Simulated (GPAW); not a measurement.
# Core-hole calculation of the Te K edge in zinc-blende (ZnTe)₁₋ₓ(CdTe)ₓ at x = 0.25

What does the Te K edge look like in zinc-blende (ZnTe)₁₋ₓ(CdTe)ₓ at x = 0.25?

Method: X-ray absorption from dipole matrix elements to empty bands, plane-wave PAW PBE, in GPAW 26.7.0.

## 1. Set-up

The cell holds 16 atoms: 2 Cd, 8 Te and 6 Zn. Cell: a = 8.766 Å, b = 8.766 Å, c = 8.766 Å, α = 60.0°, β = 60.0°, γ = 60.0°. 16-atom zinc-blende cell, 2 of 8 Zn sites taken by Cd at random, lattice constants typed for the ends and interpolated (Vegard).

## 2. Relaxation

Bond lengths around the absorber set the edge shape, so the atoms are relaxed before any spectrum.

Contents of relax.py:

```python
import numpy as np
from ase import Atoms
from ase.parallel import parprint, paropen
from gpaw import GPAW, PW, FermiDirac, Mixer, MixerDif, setup_paths
from ase.optimize import BFGS

atoms = Atoms('CdTeZnTeZnTeCdTeZnTeZnTeZnTeZnTe',
    cell=[[0, 6.19825, 6.19825],
     [6.19825, 0, 6.19825],
     [6.19825, 6.19825, 0]],
    scaled_positions=[[0.997862, 0.002236, 0.001605],
     [0.127006, 0.12114, 0.125277],
     [0.00035, 0.002382, 0.50226],
     [0.125446, 0.124697, 0.624455],
     [0.001167, 0.499611, 0.999625],
     [0.12594, 0.626477, 0.125785],
     [0.997934, 0.503143, 0.501027],
     [0.124331, 0.625727, 0.626012],
     [0.49872, 0.997341, 0.001245],
     [0.625913, 0.125982, 0.123142],
     [0.499174, 0.001288, 0.501509],
     [0.625072, 0.123017, 0.623209],
     [0.501809, 0.500672, 0.997213],
     [0.624466, 0.624599, 0.125932],
     [0.49979, 0.501479, 0.497778],
     [0.627695, 0.625755, 0.626457]],
    pbc=True)
atoms.calc = GPAW(legacy_gpaw=True, mode=PW(400, force_complex_dtype=True), xc='PBE', setups={},
    kpts={'size': (3, 3, 3), 'gamma': True}, occupations=FermiDirac(0.08),
    charge=0, mixer=Mixer(0.1, 5, 50), maxiter=150,
    convergence={'density': 0.0001, 'eigenstates': 1e-6}, txt='relax.txt')
steps = []
opt = BFGS(atoms, logfile='-')
opt.attach(lambda: steps.append([atoms.get_potential_energy(), float(np.linalg.norm(atoms.get_forces(), axis=1).max())]))
done = opt.run(fmax=0.05, steps=30)
out = dict(done=bool(done), steps=steps, frac=atoms.get_scaled_positions().tolist())
import json
with paropen('out.json', 'w') as f:
    json.dump(out, f)
```

Command:

```bash
> OMP_NUM_THREADS=1 mpirun -n 4 gpaw python relax.py
```

Numbers of over 12 decimals in the logs are rounded to 6 here.

The program printed:

```text
Input parameters:
  convergence: {density: 0.0001,
                eigenstates: 1e-06}
  kpts: {gamma: True,
         size: (3, 3, 3)}
  maxiter: 150
  mixer: {backend: pulay,
          beta: 0.1,
          method: separate,
          nmaxold: 5,
          weight: 50}
  mode: {ecut: 400.0,
         force_complex_dtype: True,
         name: pw}
  occupations: {fixmagmom: False,
                name: fermi-dirac,
[...]
14 Zn   -0.02079   -0.00701   -0.00030
 15 Te   -0.00882    0.01229   -0.00248
Step     Time          Energy          fmax
BFGS:    0 02:44:29      -40.869317        1.365149
BFGS:    1 02:45:16      -40.994707        1.120754
BFGS:    2 02:46:20      -41.292743        0.212919
BFGS:    3 02:47:07      -41.301004        0.155845
BFGS:    4 02:47:37      -41.303087        0.128290
BFGS:    5 02:48:30      -41.307176        0.065302
BFGS:    6 02:49:11      -41.308479        0.040622
[key lines of the parts left out:]
Converged after 7 iterations.
Dipole moment: (-39.290467, -34.937641, -35.038805) |e|*Ang
Free energy:    -41.308479
Fermi level: 4.52570
```

Elapsed: 6.4 min, on 4 MPI ranks of Arm Neoverse V2, shared host; peak memory 0.42 GiB.

In 6 steps the energy fell by 439 meV (energies extrapolated to zero smearing) and the largest force to 0.041 eV/Å. Atom 6 (Te; the text counts from 1, the script from 0) is among those that moved most, by 0.14 Å.

## 3. Ground state of the crystal

The ground state comes first: it tells whether the system has a gap, which decides how the excited electron is treated.

Contents of scf.py:

```python
import numpy as np
from ase import Atoms
from ase.parallel import parprint, paropen
from gpaw import GPAW, PW, FermiDirac, Mixer, MixerDif, setup_paths
from gpaw.test import gen
setup_paths.insert(0, '.')
gen('Te', name='nch1s', xcname='PBE', corehole=(1, 0, 0), write_xml=True)
from gpaw.mpi import world
world.barrier()

atoms = Atoms('CdTeZnTeZnTeCdTeZnTeZnTeZnTeZnTe',
    cell=[[0, 6.19825, 6.19825],
     [6.19825, 0, 6.19825],
     [6.19825, 6.19825, 0]],
    scaled_positions=[[0.9975608, 0.0022178, 0.0017834],
     [0.1297726, 0.1293843, 0.131034],
     [0.9986985, 0.000829, 0.5009481],
     [0.1352853, 0.1160652, 0.6151098],
     [0.0002596, 0.4989028, 0.0008381],
     [0.135824, 0.6153665, 0.1146671],
     [0.9990357, 0.502785, 0.5013684],
     [0.1298244, 0.6309327, 0.6308065],
     [0.500932, 0.9981168, 0.9991853],
     [0.6093507, 0.1302697, 0.1296758],
     [0.5013492, 0.000777, 0.4992256],
     [0.6252082, 0.1252576, 0.6247707],
     [0.502036, 0.5001381, 0.9992581],
     [0.6264558, 0.6237005, 0.1248185],
     [0.5006324, 0.499822, 0.4995941],
     [0.6105604, 0.6309002, 0.6292453]],
    pbc=True)
atoms.calc = calc = GPAW(legacy_gpaw=True, mode=PW(400, force_complex_dtype=True), xc='PBE', setups={1: 'nch1s'},
    kpts={'size': (2, 2, 2), 'gamma': True}, occupations=FermiDirac(0.05),
    charge=0, mixer=Mixer(0.1, 5, 50), maxiter=150,
    convergence={'density': 0.0001, 'eigenstates': 1e-6}, txt='scf.txt')
energy = atoms.get_potential_energy() + calc.get_reference_energy()
ef = calc.get_fermi_level()
out = dict(energy=energy, fermi=ef, forces=atoms.get_forces().tolist())
parprint(f'all-electron energy {energy:.4f} eV, Fermi level {ef:.4f} eV')
ev = np.array([[calc.get_eigenvalues(k, s) for k in range(len(calc.get_ibz_k_points()))] for s in range(calc.get_number_of_spins())])
out['homo'], out['lumo'], out['counts'] = ev[ev < ef].max(), ev[ev > ef].min(), sorted(set((ev < ef).sum((0, 2)).tolist()))
out['filled'] = (ev[:, 0] < ef).sum(1).tolist()
import json
with paropen('out.json', 'w') as f:
    json.dump(out, f)
```

Command:

```bash
> OMP_NUM_THREADS=1 mpirun -n 4 gpaw python scf.py
```

The program printed:

```text
Input parameters:
  convergence: {density: 0.0001,
                eigenstates: 1e-06}
  kpts: {gamma: True,
         size: (2, 2, 2)}
  maxiter: 150
  mixer: {backend: pulay,
          beta: 0.1,
          method: separate,
          nmaxold: 5,
          weight: 50}
  mode: {ecut: 400.0,
         force_complex_dtype: True,
         name: pw}
  occupations: {fixmagmom: False,
                name: fermi-dirac,
                width: 0.05}
  setups: {1: nch1s}
  xc: PBE

Initialize ...

[... PAW data sets ...]

Reference energy: -2075839.665545  # eV

Spin-paired calculation

[... convergence settings ...]
Symmetries present (total): 1
  [... symmetry matrices ...]

8 k-points: 2 x 2 x 2 Monkhorst-Pack grid + [1/4,1/4,1/4]
8 k-points in the irreducible part of the Brillouin zone
       k-points in crystal coordinates                weights
   0:     0.00000000    0.00000000    0.00000000          1/8
   1:     0.00000000    0.00000000    0.50000000          1/8
   2:     0.00000000    0.50000000    0.00000000          1/8
   3:     0.00000000    0.50000000    0.50000000          1/8
   4:     0.50000000    0.00000000    0.00000000          1/8
   5:     0.50000000    0.00000000    0.50000000          1/8
   6:     0.50000000    0.50000000    0.00000000          1/8
   7:     0.50000000    0.50000000    0.50000000          1/8

Wave functions: Plane wave expansion
  Cutoff energy: 400.000 eV
  Number of coefficients (min, max): 8616, 8657
  Pulay-stress correction: 0.000000 eV/Ang^3 (de/decut=0.000000)
  Using FFTW library
  Wavefunction extrapolation:
    Improved wavefunction reuse through dual PAW basis

Occupation numbers: Fermi-Dirac:
  width: 0.0500  # eV

Eigensolver
   Davidson(niter=2)

Densities:
  Coarse grid: 42*42*42 grid
  Fine grid: 84*84*84 grid
  Total Charge: 0.000000

Density mixing:
  Method: separate
  Backend: pulay
  Linear mixing parameter: 0.1
  old densities: 5
  Width of damping distribution: 1.1
  Damping of long wavelength oscillations: 50

[... Hamiltonian set-up ...]
Number of atoms: 16
Number of atomic orbitals: 104
Number of bands in calculation: 91
Number of valence electrons: 144
Bands to converge: occupied

... initialized

Initializing position-dependent things.

Density initialized from atomic densities
Creating initial wave functions:
  91 bands from LCAO basis set

                            Cd             Zn

                               Te
                    Zn             Zn
                     Te
           Cd             Zn
                       Te

              Te             Te
                  Zn
                   Te

                     Te
            Te Zn

Atomic positions and initial magnetic moments

Positions:
   0 Cd     0.024800    6.194185    6.196878    ( 0.0000,  0.0000,  0.0000)
   1 Te     1.614138    1.616545    1.606319    ( 0.0000,  0.0000,  0.0000)
   2 Zn     3.110140    9.295185    6.195321    ( 0.0000,  0.0000,  0.0000)
   3 Te     4.532005    4.651136    1.557933    ( 0.0000,  0.0000,  0.0000)
   4 Zn     3.097519    0.006804    3.093933    ( 0.0000,  0.0000,  0.0000)
   5 Te     4.524931    1.552606    4.656067    ( 0.0000,  0.0000,  0.0000)
   6 Cd     6.223994    9.299880    9.308660    ( 0.0000,  0.0000,  0.0000)
[...]
13 Te     4.639508    4.656586    7.748781    ( 0.0000,  0.0000,  0.0000)
  14 Zn     6.194631    6.199654    6.201066    ( 0.0000,  0.0000,  0.0000)
  15 Te     7.810697    7.684626    7.694883    ( 0.0000,  0.0000,  0.0000)

Unit cell:
           periodic     x           y           z      points  spacing
  1. axis:    yes    0.000000    6.198250    6.198250    42     0.1704
  2. axis:    yes    6.198250    0.000000    6.198250    42     0.1704
  3. axis:    yes    6.198250    6.198250    0.000000    42     0.1704

  Lengths:   8.765649   8.765649   8.765649
  Angles:   60.000000  60.000000  60.000000

Effective grid spacing dv^(1/3) = 0.1859

iter:   1   -40.891510
iter:   2   -41.377754   -0.53  -1.28
iter:   3   -40.712157   -1.39  -1.33
iter:   4   -40.790175   -1.80  -1.52
iter:   5   -40.865534   -1.84  -1.66
iter:   6   -40.760768   -3.15  -2.27
iter:   7   -40.728415   -2.55  -2.46
iter:   8   -40.727577c  -4.01  -3.07
iter:   9   -40.727077c  -4.73  -3.10
iter:  10   -40.727138c  -4.53  -3.17
iter:  11   -40.726883c  -5.27  -3.21
iter:  12   -40.726954c  -5.66  -3.26
iter:  13   -40.726894c  -5.70  -3.30
iter:  14   -40.726958c  -5.23  -3.47
iter:  15   -40.726900c  -5.93  -3.99
iter:  16   -40.726899c  -6.09c -4.07c

Converged after 16 iterations.

Dipole moment: (-39.145152, -34.787828, -34.888946) |e|*Ang

Energy contributions relative to reference atoms: (reference = -2075839.665545)

Kinetic:       +125.700427
Potential:     -110.281500
External:        +0.000000
XC:             -57.760255
Entropy (-ST):   -0.000023
Local:           +1.614440
SIC:             +0.000000
--------------------------
Free energy:    -40.726910
Extrapolated:   -40.726899

Showing only first 2 kpts
 Kpt  Band  Eigenvalues  Occupancy
  0    70      3.97626    1.99996
  0    71      4.02131    1.99990
  0    72      4.98815    0.00017
  0    73      5.65630    0.00000

  1    70      3.51900    2.00000
  1    71      3.52229    2.00000
  1    72      5.99675    0.00000
  1    73      5.99910    0.00000

Fermi level: 4.51886

Gap: 0.967 eV
Transition (v -> c):
  (s=0, k=0, n=71, [0.00, 0.00, 0.00]) -> (s=0, k=0, n=72, [0.00, 0.00, 0.00])
No difference between direct/indirect transitions

Forces in eV/Ang:
  0 Cd    0.00786    0.00806    0.00093
  1 Te   -0.02273    0.00954    0.01148
  2 Zn   -0.00634   -0.02058   -0.01999
  3 Te    0.01179   -0.00405   -0.00559
  4 Zn   -0.00221   -0.03353   -0.01924
  5 Te    0.01871    0.00388    0.00374
  6 Cd    0.00752   -0.00234    0.00184
[...]
13 Te    0.02178   -0.00626   -0.00087
 14 Zn   -0.01920   -0.00677   -0.00023
 15 Te   -0.00022    0.00459   -0.00902
Scalar-relativistic atomic PBE calculation for Te (Tellurium, Z=52)
Core hole in 1s state (1s occupation: 2.0)
750 radial gridpoints.
|------------------------------------------------|
|------------------------------------------------|
[... the atom generator's iteration count ...]

Energy contributions:
-------------------------
Kinetic:    +7108.250787
XC:          -175.472212
Potential: -13723.711045
-------------------------
Total:      -6790.932470

state      eigenvalue         ekin         rmax
-----------------------------------------------
1s^2.0 : -1160.814298  1480.750456        0.018
2s^2.0 :  -178.080016   309.379001        0.101
2p^6.0 :  -160.017845   291.944121        0.081
3s^2.0 :   -35.440441    89.454795        0.293
3p^6.0 :   -29.546334    82.849566        0.286
3d^10.0:   -20.582915    75.521181        0.238
4s^2.0 :    -6.034797    24.833656        0.701
4p^6.0 :    -4.205216    21.277200        0.738
4d^10.0:    -1.530975    15.102676        0.811
5s^2.0 :    -0.554494     3.827682        1.795
5p^4.0 :    -0.218855     2.273928        2.171
-----------------------------------------------
(units: Bohr and Hartree)

Generating PAW setup
Kinetic energy of the core from tauc = 7310.467156876666
Cutoffs:
rc(s)=2.230
rc(p)=2.260
rc(d)=2.340
rc(vbar)=2.160
rc(comp)=2.160
rc(nct)=2.340

Kinetic energy of the core states: 7091.499712
Charge: 0.0
Core electrons: 46.0
Valence electrons: 6.0
Pseudo-core charge: 1.877763
Shape function alpha=2.143
Pseudo-electron charge 8.550409
state    eigenvalue         norm
--------------------------------
5s(2) :    -0.554494     1.250797
*s    :     0.445506
5p(4) :    -0.218855     1.042763
*p    :     0.781145
*d    :     0.000000
--------------------------------

Diagonalizing with gridspacing h=0.050

state   all-electron     PAW
-------------------------------
5s:      -0.554494    -0.557554
5p:      -0.218855    -0.220050
*d:                    0.032254
*f:                    0.070321
-------------------------------
all-electron energy -2075880.3924 eV, Fermi level 4.5189 eV
```

Wall time 54 s (4 MPI ranks); peak memory 0.39 GiB.

The mesh shows a gap of 0.97 eV. The excited electron is kept all the same, so that all members of the series, with or without a gap, are treated alike.

## 4. Cell without a hole, the energy reference

The photon energy needs a difference of total energies, so the cell and mesh of the coming hole run are first run without a hole.

Changes to scf.py since step 3:

```diff
@@ -32,3 +32,3 @@
 atoms.calc = calc = GPAW(legacy_gpaw=True, mode=PW(400, force_complex_dtype=True), xc='PBE', setups={1: 'nch1s'},
-    kpts={'size': (2, 2, 2), 'gamma': True}, occupations=FermiDirac(0.05),
+    kpts={'size': (3, 3, 3), 'gamma': True}, occupations=FermiDirac(0.02),
     charge=0, mixer=Mixer(0.1, 5, 50), maxiter=150,
```

The program printed:

```text
Input parameters:
  convergence: {density: 0.0001,
                eigenstates: 1e-06}
  kpts: {gamma: True,
         size: (3, 3, 3)}
  maxiter: 150
  mixer: {backend: pulay,
          beta: 0.1,
          method: separate,
          nmaxold: 5,
          weight: 50}
  mode: {ecut: 400.0,
         force_complex_dtype: True,
         name: pw}
  occupations: {fixmagmom: False,
                name: fermi-dirac,
[...]
5s(2) :    -0.554494     1.250797
*s    :     0.445506
5p(4) :    -0.218855     1.042763
*p    :     0.781145
*d    :     0.000000
--------------------------------

Diagonalizing with gridspacing h=0.050

state   all-electron     PAW
-------------------------------
5s:      -0.554494    -0.557554
5p:      -0.218855    -0.220050
*d:                    0.032254
*f:                    0.070321
-------------------------------
all-electron energy -2075880.9725 eV, Fermi level 4.4238 eV
[key lines of the parts left out:]
Converged after 14 iterations.
Dipole moment: (-39.292017, -34.940670, -35.042067) |e|*Ang
Free energy:    -41.306959
Fermi level: 4.42383
```

Elapsed: 88 s, on 4 MPI ranks; peak memory 0.42 GiB; 5.8 min of CPU time.

Reference energy: -2075880.972 eV with the cores included.

[end of part 1 of 3]

[Banner, clock and machine lines of the logs are left out without a mark of their own.]

[Logs are printed without paths, hosts, clocks, repeated set-up lines and the standing remarks that a program may print on its own settings, such as how far it seeks lower states.]

[Hosts, paths, dates, database ids (printed as entryN), source tags and the programs' standing remarks are cut or masked in the printed files.]

[Lists of maxima count a maximum above −3 eV only where it reaches 4 % of the highest in the window and stands out from its surroundings by 2 % of it (1.5 % where it reaches 55 %); shoulders and weaker maxima are passed over, and of the rest the first, up to two pre-edge ones and the few strongest are named.]
